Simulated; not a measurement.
# C on Sr(110): change of the work function

Aim: the work function of Sr(110) at several coverages of C (hollow site), and the dipole that each adsorbate carries.

Program: an electronic-structure code. Level of theory: plane-wave DFT, PBE, built-in PAW. Results are calculated unless marked as measured.

### 1. Set-up

The cell holds 5 atoms: 5 Sr. Its edges and angles: a = 6.080 Å, b = 4.299 Å, c = 26.598 Å, α = 90.0°, β = 90.0°, γ = 90.0°. Vacuum lies along c.

### 2. The clean slab

The bare slab comes first, as the zero from which every change is counted. The two lowest layers are held at bulk places and the upper ones relax. The dipole correction removes the false field that a one-sided slab makes across the periodic vacuum, so each face gets a flat vacuum level of its own.

Input file input.yaml:

```yaml
crystal:
  lattice:
    - [6.08, 0.0, 0.0]
    - [0.0, 4.2992092296, 0.0]
    - [0.0, 0.0, 26.5984184592]
  atoms:
    - { symbol: Sr, position: [0.0, 0.0, 0.3383659827] }
    - { symbol: Sr, position: [0.5, 0.5, 0.4191829913] }
    - { symbol: Sr, position: [0.0, 0.0, 0.5] }
    - { symbol: Sr, position: [0.5, 0.5, 0.5808170087] }
    - { symbol: Sr, position: [0.0, 0.0, 0.6616340173] }
kpoints:
  mp_grid: { grid: [5, 7, 1] }
hamiltonian:
  xc: pbe
scf:
  occupations: { method: fermi_dirac, width: 0.1 }
  convergence: { dr2_threshold: 1.0e-08 }
efield:
  axis: 3
  dipole_correction: true
  ramp_position: 0.97
  ramp_width: 0.06
relax:
  f_tol: 0.02
  max_steps: 60
  constraints: [{ sites: [0, 1] }]
output:
  write_potential: true
  write_density: true
  volumetric_format: npy
```

Launch:

```
$ dft run input.yaml --threads 4 --pin off --max-ram 12288MiB --backend cpu --events-out ev --progress --plain --runs-dir out
```

Numbers of over 12 decimals in the logs are rounded to 6 here.

The log of the run:

```text
Engine: dft, aarch64-unknown-linux-gnu
Pseudopotentials: kind: paw
Pseudopotential: Sr, paw, valence charge 10, recommended cutoff 420 eV (normal), Sr.paw
Functional definition: PBE
  parameter kappa = 0.804
  parameter beta = 0.066725
  exchange = pbe_x(kappa = kappa, mu = beta*pi^2/3)
  correlation = pbe_c(beta = beta)
Crystal: 5 atoms, lattice volume = 695.261 Å³
Basis set: ecut = 420 eV, 13595 PW (Γ), exchange–correlation on 90×60×360 points (8 copies of the dense FFT grid, shifted against one another)
Bands: 30, of which v1, the nominal top of the filled ones, is band 25 counted from 1 (24 counted from 0)
Symmetry: 4 space group operations
k-points: 12 of 35
Non-local potential: Sr, projectors of the file, l = 0: 3, l = 1: 2, l = 2: 2
PAW form: soft (Blöchl's): semilocal exchange-correlation on the pseudo side does not see the compensation charge
PAW one-centre angular grid: Sr, 110 points (default); XC on 64 Gauss nodes
Initial density: superposition of atomic densities (neutral atoms: chi_scale 0, normalization atom), corrected by the library's trained network
Initial wavefunctions: pseudopotential atomic-orbital guess
Functional: x = pbe(κ = 0.804, μ = 0.219515), c = pbe(β = 0.066725)
SCF iter   1: F=—  HF=-17719.960514 eV  |F-HF|=—  |Δ(HF+E_count)|=         —  Δρ=1.97e-3  dr2=8.86e-1  ethr=1.77e-3  p=0.000 e·Å  D=2.26e-14 V/Å  ΔV_dip=-0.00 eV  dr2_dipole=1.46e-10  V_vac-E_F(+/−)=2.28/2.28 eV  ⟨swp⟩=15.1  Hψ=5653  notcnv=0
efield: sawtooth ramp at fractional position 0.9700 (set: `efield.ramp_position`, or a place that a band, a saddle search or an elastic batch's reference lends), width 0.0600; the density the first Hamiltonian is built on has a dipole p = 0.000 e·Å; the dipole correction subtracts the counter field D = 2.26e-14 V/Å, which shifts the + side's vacuum level by -0.00 eV against the − side's; the planar-averaged density in the ramp window peaks in size at 1.1e-6 e/Å³
automatic band count: the SCF goes on with 35 bands, as 30 were too few: the levels above may hold too much charge
preconditioner: auto → LDOS  [metal: Δε(μ)=0.050 eV  Ē_g=2.028 eV  σ=0.100 eV  W_gap=0.12  n_scr=58 (ndim 8)  ℏωp=4.5 eV  f_vac=0.503  D(μ)=7.04/eV (n_scr^D=24)  β→1.0]
SCF iter   2: F=—  HF=-17719.903092 eV  |F-HF|=—  |Δ(HF+E_count)|=   5.74e-2  Δρ=7.47e-4  dr2=1.73e-2  ethr=1.77e-3  p=0.000 e·Å  D=6.90e-7 V/Å  ΔV_dip=-0.00 eV  dr2_dipole=8.89e-10  V_vac-E_F(+/−)=2.54/2.54 eV  ⟨swp⟩=2.2  Hψ=550  notcnv=0
SCF iter   3: F=—  HF=-17719.904652 eV  |F-HF|=—  |Δ(HF+E_count)|=   1.56e-3  Δρ=2.96e-4  dr2=3.81e-3  ethr=3.47e-5  p=0.000 e·Å  D=8.88e-7 V/Å  ΔV_dip=-0.00 eV  dr2_dipole=1.64e-10  V_vac-E_F(+/−)=2.55/2.55 eV  ⟨swp⟩=2.0  Hψ=676  notcnv=0
SCF iter   4: F=—  HF=-17719.904715 eV  |F-HF|=—  |Δ(HF+E_count)|=   6.27e-5  Δρ=9.73e-5  dr2=2.78e-4  ethr=7.62e-6  p=0.000 e·Å  D=3.69e-7 V/Å  ΔV_dip=-0.00 eV  dr2_dipole=7.32e-11  V_vac-E_F(+/−)=2.58/2.58 eV  ⟨swp⟩=2.8  Hψ=624  notcnv=0
SCF iter   5: F=—  HF=-17719.904773 eV  |F-HF|=—  |Δ(HF+E_count)|=   5.77e-5  Δρ=3.95e-5  dr2=2.50e-5  ethr=5.55e-7  p=0.000 e·Å  D=7.80e-8 V/Å  ΔV_dip=-0.00 eV  dr2_dipole=3.03e-12  V_vac-E_F(+/−)=2.59/2.59 eV  ⟨swp⟩=2.0  Hψ=623  notcnv=0
SCF iter   6: F=—  HF=-17719.904767 eV  |F-HF|=—  |Δ(HF+E_count)|=   6.07e-6  Δρ=1.54e-5  dr2=3.52e-6  ethr=5.01e-8  p=-0.000 e·Å  D=-1.39e-8 V/Å  ΔV_dip=0.00 eV  dr2_dipole=9.33e-15  V_vac-E_F(+/−)=2.60/2.60 eV  ⟨swp⟩=2.2  Hψ=721  notcnv=0
SCF iter   7: F=—  HF=-17719.904652 eV  |F-HF|=—  |Δ(HF+E_count)|=   1.14e-4  Δρ=4.31e-6  dr2=2.80e-7  ethr=7.03e-9  p=-0.000 e·Å  D=-2.12e-8 V/Å  ΔV_dip=0.00 eV  dr2_dipole=1.89e-13  V_vac-E_F(+/−)=2.60/2.60 eV  ⟨swp⟩=2.1  Hψ=703  notcnv=0
SCF iter   8: F=—  HF=-17719.904652 eV  |F-HF|=—  |Δ(HF+E_count)|=   2.20e-7  Δρ=1.54e-6  dr2=3.55e-8  ethr=5.60e-10  p=-0.000 e·Å  D=-2.32e-9 V/Å  ΔV_dip=0.00 eV  dr2_dipole=2.70e-14  V_vac-E_F(+/−)=2.60/2.60 eV  ⟨swp⟩=2.7  Hψ=747  notcnv=0
SCF iter   9: F=-17719.904652 eV  HF=-17719.904652 eV  |F-HF|=3.49e-10  |Δ(HF+E_count)|=   9.12e-9  Δρ=3.95e-7  dr2=1.85e-9  ethr=2.00e-11  p=0.000 e·Å  D=4.44e-9 V/Å  ΔV_dip=-0.00 eV  dr2_dipole=3.64e-14  V_vac-E_F(+/−)=2.60/2.60 eV  ⟨swp⟩=10.9  Hψ=3099  notcnv=0
SCF 1 converged in 9 iterations: F = -17719.904652 eV  dr2 = 1.85e-9
  greatest PAW one-centre occupation: 0.988 electrons in one spin orbital (limit 2), on the Sr atom at site 0 (counted from 0), in its partial waves of l = 0
relax step   1: F+E_penalty+E_count = -17719.90465250 eV  Δ(F+E_penalty+E_count) = +0.000e0 eV  max|allowed force component| = 6.824e-2 eV/Å  Δτ_max = 0.0000 Å  (9 SCF iters, accepted)
Bands: 35, of which v1, the nominal top of the filled ones, is band 25 counted from 1 (24 counted from 0)
Initial density: handed on by an earlier stage of this run
Initial wavefunctions: those handed on with the density
iter 1 solved again at ethr=5.71e-5 eV; its pass at ethr=3.10e-3 eV (dr2=2.85e-2 eV) is discarded
SCF iter   1: F=—  HF=-17719.909055 eV  |F-HF|=—  |Δ(HF+E_count)|=         —  Δρ=3.81e-4  dr2=1.46e-2  ethr=5.71e-5  p=0.000 e·Å  D=4.69e-9 V/Å  ΔV_dip=-0.00 eV  dr2_dipole=2.89e-3  V_vac-E_F(+/−)=2.60/2.60 eV  ⟨swp⟩=2.0  Hψ=1423  notcnv=0
efield: sawtooth ramp at fractional position 0.9700 (set: `efield.ramp_position`, or a place that a band, a saddle search or an elastic batch's reference lends), width 0.0600; the density the first Hamiltonian is built on has a dipole p = 0.000 e·Å; the dipole correction subtracts the counter field D = 4.69e-9 V/Å, which shifts the + side's vacuum level by -0.00 eV against the − side's; the planar-averaged density in the ramp window peaks in size at 7.3e-7 e/Å³
preconditioner: auto → LDOS  [metal: Δε(μ)=0.029 eV  Ē_g=2.097 eV  σ=0.100 eV  W_gap=0.07  n_scr=58 (ndim 8)  ℏωp=4.5 eV  f_vac=0.502  D(μ)=7.06/eV (n_scr^D=24)  β→1.0]
SCF iter   2: F=—  HF=-17719.908393 eV  |F-HF|=—  |Δ(HF+E_count)|=   6.62e-4  Δρ=1.06e-4  dr2=3.60e-4  ethr=2.93e-5  p=0.002 e·Å  D=6.34e-4 V/Å  ΔV_dip=-0.02 eV  dr2_dipole=6.37e-5  V_vac-E_F(+/−)=2.58/2.60 eV  ⟨swp⟩=1.4  Hψ=427  notcnv=0
SCF iter   3: F=—  HF=-17719.908444 eV  |F-HF|=—  |Δ(HF+E_count)|=   5.15e-5  Δρ=4.61e-5  dr2=6.01e-5  ethr=7.19e-7  p=0.001 e·Å  D=2.26e-4 V/Å  ΔV_dip=-0.01 eV  dr2_dipole=5.12e-9  V_vac-E_F(+/−)=2.59/2.60 eV  ⟨swp⟩=2.2  Hψ=712  notcnv=0
SCF iter   4: F=—  HF=-17719.908430 eV  |F-HF|=—  |Δ(HF+E_count)|=   1.44e-5  Δρ=2.82e-5  dr2=1.17e-5  ethr=1.20e-7  p=0.000 e·Å  D=5.86e-5 V/Å  ΔV_dip=-0.00 eV  dr2_dipole=2.08e-7  V_vac-E_F(+/−)=2.60/2.60 eV  ⟨swp⟩=2.0  Hψ=666  notcnv=0
SCF iter   5: F=—  HF=-17719.908402 eV  |F-HF|=—  |Δ(HF+E_count)|=   2.72e-5  Δρ=3.99e-6  dr2=3.80e-7  ethr=2.34e-8  p=-0.000 e·Å  D=-2.46e-5 V/Å  ΔV_dip=0.00 eV  dr2_dipole=7.02e-8  V_vac-E_F(+/−)=2.60/2.60 eV  ⟨swp⟩=2.0  Hψ=670  notcnv=0
SCF iter   6: F=—  HF=-17719.908324 eV  |F-HF|=—  |Δ(HF+E_count)|=   7.88e-5  Δρ=1.47e-6  dr2=4.00e-8  ethr=7.59e-10  p=-0.000 e·Å  D=-4.05e-5 V/Å  ΔV_dip=0.00 eV  dr2_dipole=2.81e-9  V_vac-E_F(+/−)=2.60/2.60 eV  ⟨swp⟩=2.8  Hψ=667  notcnv=0
SCF iter   7: F=-17719.908324 eV  HF=-17719.908324 eV  |F-HF|=7.24e-10  |Δ(HF+E_count)|=   1.33e-8  Δρ=3.82e-7  dr2=2.28e-9  ethr=2.00e-11  p=-0.000 e·Å  D=-4.43e-5 V/Å  ΔV_dip=0.00 eV  dr2_dipole=1.31e-10  V_vac-E_F(+/−)=2.60/2.60 eV  ⟨swp⟩=11.2  Hψ=3177  notcnv=0
SCF 2 converged in 7 iterations: F = -17719.908324 eV  dr2 = 2.28e-9
  greatest PAW one-centre occupation: 0.988 electrons in one spin orbital (limit 2), on the Sr atom at site 4 (counted from 0), in its partial waves of l = 0
relax step   2: F+E_penalty+E_count = -17719.90832360 eV  Δ(F+E_penalty+E_count) = -3.671e-3 eV  max|allowed force component| = 4.628e-2 eV/Å  Δτ_max = 0.0574 Å  (7 SCF iters, accepted)
SCF iter   1: F=—  HF=-17719.910917 eV  |F-HF|=—  |Δ(HF+E_count)|=         —  Δρ=6.38e-4  dr2=4.15e-2  ethr=8.39e-4  p=-0.000 e·Å  D=-4.43e-5 V/Å  ΔV_dip=0.00 eV  dr2_dipole=1.01e-2  V_vac-E_F(+/−)=2.61/2.61 eV  ⟨swp⟩=7.0  Hψ=1237  notcnv=0
efield: sawtooth ramp at fractional position 0.9700 (set: `efield.ramp_position`, or a place that a band, a saddle search or an elastic batch's reference lends), width 0.0600; the density the first Hamiltonian is built on has a dipole p = -0.000 e·Å; the dipole correction subtracts the counter field D = -4.43e-5 V/Å, which shifts the + side's vacuum level by +0.00 eV against the − side's; the planar-averaged density in the ramp window peaks in size at 7.1e-7 e/Å³
preconditioner: auto → LDOS  [metal: Δε(μ)=0.036 eV  Ē_g=2.085 eV  σ=0.100 eV  W_gap=0.09  n_scr=58 (ndim 8)  ℏωp=4.5 eV  f_vac=0.506  D(μ)=7.02/eV (n_scr^D=24)  β→1.0]
SCF iter   2: F=—  HF=-17719.910664 eV  |F-HF|=—  |Δ(HF+E_count)|=   2.53e-4  Δρ=1.84e-4  dr2=3.59e-3  ethr=8.30e-5  p=0.005 e·Å  D=1.29e-3 V/Å  ΔV_dip=-0.03 eV  dr2_dipole=1.91e-3  V_vac-E_F(+/−)=2.57/2.60 eV  ⟨swp⟩=2.2  Hψ=588  notcnv=0
SCF iter   3: F=—  HF=-17719.910784 eV  |F-HF|=—  |Δ(HF+E_count)|=   1.20e-4  Δρ=7.26e-5  dr2=1.79e-4  ethr=7.19e-6  p=0.002 e·Å  D=4.07e-4 V/Å  ΔV_dip=-0.01 eV  dr2_dipole=2.69e-5  V_vac-E_F(+/−)=2.59/2.60 eV  ⟨swp⟩=1.8  Hψ=442  notcnv=0
SCF iter   4: F=—  HF=-17719.910827 eV  |F-HF|=—  |Δ(HF+E_count)|=   4.25e-5  Δρ=4.44e-5  dr2=4.99e-5  ethr=3.58e-7  p=-0.000 e·Å  D=-3.32e-5 V/Å  ΔV_dip=0.00 eV  dr2_dipole=2.41e-6  V_vac-E_F(+/−)=2.60/2.60 eV  ⟨swp⟩=2.4  Hψ=705  notcnv=0
SCF iter   5: F=—  HF=-17719.910793 eV  |F-HF|=—  |Δ(HF+E_count)|=   3.38e-5  Δρ=9.45e-6  dr2=5.78e-6  ethr=9.98e-8  p=-0.000 e·Å  D=-1.11e-4 V/Å  ΔV_dip=0.00 eV  dr2_dipole=1.63e-6  V_vac-E_F(+/−)=2.60/2.60 eV  ⟨swp⟩=2.0  Hψ=599  notcnv=0
SCF iter   6: F=—  HF=-17719.910688 eV  |F-HF|=—  |Δ(HF+E_count)|=   1.05e-4  Δρ=2.93e-6  dr2=1.19e-7  ethr=1.16e-8  p=-0.001 e·Å  D=-1.61e-4 V/Å  ΔV_dip=0.00 eV  dr2_dipole=3.11e-10  V_vac-E_F(+/−)=2.60/2.60 eV  ⟨swp⟩=2.0  Hψ=511  notcnv=0
SCF iter   7: F=—  HF=-17719.910688 eV  |F-HF|=—  |Δ(HF+E_count)|=   4.28e-8  Δρ=7.51e-7  dr2=1.11e-8  ethr=2.00e-11  p=-0.001 e·Å  D=-1.74e-4 V/Å  ΔV_dip=0.00 eV  dr2_dipole=1.06e-9  V_vac-E_F(+/−)=2.60/2.60 eV  ⟨swp⟩=11.8  Hψ=3420  notcnv=0
SCF iter   8: F=-17719.910688 eV  HF=-17719.910688 eV  |F-HF|=1.28e-9  |Δ(HF+E_count)|=   4.07e-9  Δρ=3.51e-7  dr2=1.97e-9  ethr=2.00e-11  p=-0.001 e·Å  D=-1.74e-4 V/Å  ΔV_dip=0.00 eV  dr2_dipole=1.66e-10  V_vac-E_F(+/−)=2.60/2.60 eV  ⟨swp⟩=10.4  Hψ=2773  notcnv=0
SCF 3 converged in 8 iterations: F = -17719.910688 eV  dr2 = 1.97e-9
relax step   3: F+E_penalty+E_count = -17719.91068772 eV  Δ(F+E_penalty+E_count) = -2.364e-3 eV  max|allowed force component| = 3.229e-3 eV/Å  Δτ_max = 0.1028 Å  (8 SCF iters, accepted)
NSCF: frozen V_eff on 12 k-points
the band table was solved once a step of the walk had ended and its energy, with any forces and stress, was formed, with the checks that follow a solve (2354 applications of the Hamiltonian). They found nothing against the state; the energy, forces and stress were not computed again (output.eigenvalues in the input reference)
WARN: The output density's exchange-correlation potential varies sharply where the density is thin. Do not read a vacuum level from v_tot or v_xc, or from such a field of the output density. On a cell that repeats whose density bears no net charge and no dipole along the vacuum's axis use v_es (v_loc + v_h of the components); under efield.dipole_correction with no amplitude use v_es + v_field, which holds any externa [...]
SCF converged after 8 iterations
Free energy (F): -17719.910688 eV
Harris-Foulkes:  -17719.910688 eV  (|F-HF|=1.28e-9)
Internal energy: -17719.676425 eV  (E = F + TS)
E sigma→0 (E₀):  -17719.793556 eV
Entropy (-TS):   -0.234263 eV (-46.853 meV/atom)
Fermi energy:    0.521586 eV
Dipole field:    D = -0.000165 V/Å  (p = -0.000634 e·Å, saw-weighted, corrected)
Work function:   Φ+ = 2.6023 eV   Φ− = 2.5979 eV
Levels:          The Fermi level and band energies are counted from a zero that moves with the ramp; work functions are not
--- Per-component energies (eV) ---
  E_band       = -918.417116
  E_kinetic    = 1203.438159
  E_local      = -18087.069093  (includes V_loc(G=0)·N_el)
  E_nonlocal   = 1014.875268
  E_hartree    = 7973.460426
  E_xc         = -853.687106
  E_vxc        = -792.957037  (∫ρ·V_xc dr)
  E_paw        = -13473.628712  (= ΣΔE_a)
  E_vpaw       = -203.622163  (= ΣTr[D̂ρ^β])
  E_aug_tail   = -0.000006  (compensation charges beyond the density's cutoff)
  E_efield     = 0.000000  (sawtooth field / dipole correction)
  E_vefield    = -0.000521  (∫n·V_field dr)
  E_ewald      = 4502.934639
  E_smearing   = -0.234263  (= −TS)
  E_closure    = -0.000000  (closes the sum)
  Σ components = -17719.910688   (vs F -17719.910688, Δ=0.00e0)
--- Forces (eV/Å), atoms counted from 1 ---
  atom   1  Sr     0.00000000     0.00000000     0.04449177
  atom   2  Sr     0.00000000    -0.00000000    -0.04809167
  atom   3  Sr     0.00000000    -0.00000000    -0.00170723
  atom   4  Sr     0.00000000     0.00000000     0.00207141
  atom   5  Sr     0.00000000     0.00000000     0.00322912
  max |Σ_I F_I| component: 6.60e-6 eV/Å
--- Band table (eV; the first three rows and the last of 12) ---
  k-point 0: bands = [... 21 lower, -2.1132, -1.0489, 0.0394, 0.1377, 0.7367, 0.7671, 1.3031, 1.3643, ... 6 higher]
  k-point 1: bands = [... 21 lower, -1.9118, -0.8654, 0.1928, 0.3057, 0.8322, 0.8631, 1.2225, 1.2856, ... 6 higher]
  k-point 2: bands = [... 21 lower, -1.3557, -0.4026, 0.4169, 0.5667, 0.9182, 1.0215, 1.0567, 1.1352, ... 6 higher]
  k-point 11: bands = [... 21 lower, -0.2266, -0.0354, 0.4709, 0.5286, 0.6641, 0.6709, 0.9219, 0.9998, ... 6 higher]
--- Relaxed structure (3 steps of the walk, 3 accepted, 0 SCFs on fresh bases) ---
  F+E_penalty+E_count = -17719.91068772 eV   max|allowed force component| = 3.229e-3 eV/Å
  atoms:
    - { symbol: Sr, position: [0.0, 0.0, 0.338366] }
    - { symbol: Sr, position: [0.5, 0.500000, 0.4191829913] }
    - { symbol: Sr, position: [0.0, -7.919694833092747e-19, 0.497694] }
    - { symbol: Sr, position: [0.5, 0.500000, 0.577279] }
    - { symbol: Sr, position: [0.0, -2.068333419266296e-18, 0.655612] }
```

Wall time 26 s (4 threads of Arm Neoverse V1, shared host); peak memory 0.97 GiB; 99 s of CPU time.

Relaxation path:

```csv
step,energy less that of the first step (eV),largest force component (eV/Å)
1,0.0000,0.0682
2,-0.0037,0.0463
3,-0.0060,0.0032
```

Forces are held to the 4 operations that the run works with; a distortion that breaks them can't arise in this run.

The atoms that moved most (Å):

```csv
atom,dx,dy,dz,length
Sr5,0.000,0.000,-0.160,0.160
Sr4,0.000,0.000,-0.094,0.094
Sr3,0.000,0.000,-0.061,0.061
```

The relaxed structure:

```xyz
5
Lattice="6.0800 0.0000 0.0000 0.0000 4.2992 0.0000 0.0000 0.0000 26.5984" Properties=species:S:1:pos:R:3
Sr    0.0000    0.0000    9.0000
Sr    3.0400    2.1496   11.1496
Sr    0.0000    0.0000   13.2379
Sr    3.0400    2.1496   15.3547
Sr    0.0000    0.0000   17.4382
```

This step gave:

| Item | Value |
| --- | --- |
| energy at zero smearing | -17719.7936 eV |
| work function, upper face | 2.602 eV |
| dipole along the normal | -6.34e-4 e·Å |

Running mean over 2.15 Å of the planar mean; the ramp of the sawtooth is left out. Electron's electrostatic potential energy less the Fermi level against z:

```csv
z (Å),electron's electrostatic potential energy less the Fermi level (eV)
3.5,2.60
4.0,2.59
4.5,2.59
5.0,2.57
5.5,2.53
6.0,2.45
6.5,2.25
7.0,1.83
7.5,0.772
8.0,-1.40
8.5,-3.25
9.0,-3.92
9.5,-4.08
10.0,-4.06
10.5,-3.99
11.0,-3.95
11.5,-3.99
12.0,-4.16
12.5,-4.15
13.0,-4.02
13.5,-3.99
14.0,-4.03
14.5,-4.03
15.0,-3.96
15.5,-4.00
16.0,-4.21
16.5,-4.37
17.0,-4.22
17.5,-3.91
18.0,-3.11
18.5,-1.10
19.0,0.973
19.5,1.91
20.0,2.29
20.5,2.47
21.0,2.55
21.5,2.58
22.0,2.59
22.5,2.60
23.0,2.60
```

The relaxation took 3 steps and lowered the energy by 0.0060 eV; the largest force on the free atoms ends at 0.0032 eV/Å.

The work function of the upper face is 2.60 eV.

(Part 1 of 5 ends here.)

[Logs are printed without paths, hosts, clocks, repeated set-up lines and the standing remarks that a program may print on its own settings, such as how far it seeks lower states.]

[Hosts, paths, dates, database ids (printed as entryN), source tags and the programs' standing remarks are cut or masked in the printed files.]

[Maps of the electrostatic potential energy from the program leave out the sawtooth potential of an applied field or a dipole correction, so their vacuum need not be flat; planar profiles and work functions include it.]
